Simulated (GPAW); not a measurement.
## Ru chain with one Pd atom in line: current against bias, fitted and tested on a withheld row

System: Ru chain with one Pd atom in line, 14 Ru and 1 Pd in the cell. Cell as run: a = 9.000, b = 9.000, c = 34.000 Å, angles 90.0, 90.0, 90.0°, 15 atoms. From the study “A Ru chain with one Pd atom in line: transmission at several levels”.

Method: GPAW LCAO, PAW setups; Landauer transmission from Green's functions with principal layers (ASE), zero bias; GPAW LCAO, PAW setups; Landauer transmission from Green's functions with principal layers (ASE), zero bias (GPAW 26.7.0). Settings shared by all rows: DZP basis, PBE, grid spacing 0.2 Å, smearing width 0.1 eV, energies (-2, 2, 0.05) eV, broadening 0.0001 eV, 1×1×3 SCF mesh, 10 k-points along the leads, period 11.25 Å, temperature 300 K. The geometry was built from estimated bond lengths and not relaxed, so the numbers describe this model structure. The run had no spin polarisation, so a magnetic state, which chains and small molecules with open shells often have, wasn't tested. The currents use the zero-bias T(E) throughout, which holds only while the bias is small against the distance to the nearest feature.

Current through one cell, from the zero-bias transmission. not self-consistent under bias; the bias window is split evenly.

Results; the value marked ? is withheld:

```
bias (V)  current (μA)
     0.1          22.9
     0.2          45.7
     0.5         112.5
       1         219.3
     1.5             ?
       2         418.1
```

Q: Choose a law, fit it, and give the withheld current (bias = 1.5 V).

**Law.** With a transmission fixed at zero bias and a window split evenly, the current is odd in the bias: the first term is the conductance and the next ones follow the change of the transmission across the window. In symbols, I = c1 V + c3 V³ + c5 V⁵, with current in μA.

**Fit.** Least squares on 5 rows gives c1 = 227.675, c3 = -9.6464 and c5 = 1.2476.

```csv
bias (V),computed,fit,computed − fit
0.1,22.9,22.76,0.14
0.2,45.7,45.46,0.24
0.5,112.5,112.67,-0.17
1,219.3,219.28,0.02
2,418.1,418.10,0.00
```

In this fit the linear term is a conductance of 2.94 G₀ (G₀ = 77.48 μS).

**Prediction.** At bias = 1.5 V the law predicts 318.43 μA. The computed value is 321.5 μA, 3.07 above the prediction (1.0 % of it). The row lies between fitted rows, so this is an interpolation. The miss is 21 times the rms residual of the fit, 0.15.

Cost of the run (GPAW, transmission, PBE, LCAO, PdRu14, 15 atoms, k-mesh 1×1×3, basis dzp, transverse mesh 1×1): 6 min of wall time on 1 thread of Arm Neoverse V1, shared host.

[Logs are printed without paths, hosts, clocks, repeated set-up lines and the standing remarks that a program may print on its own settings, such as how far it seeks lower states.]

[Hosts, paths, dates, database ids (printed as entryN), source tags and the programs' standing remarks are cut or masked in the printed files.]
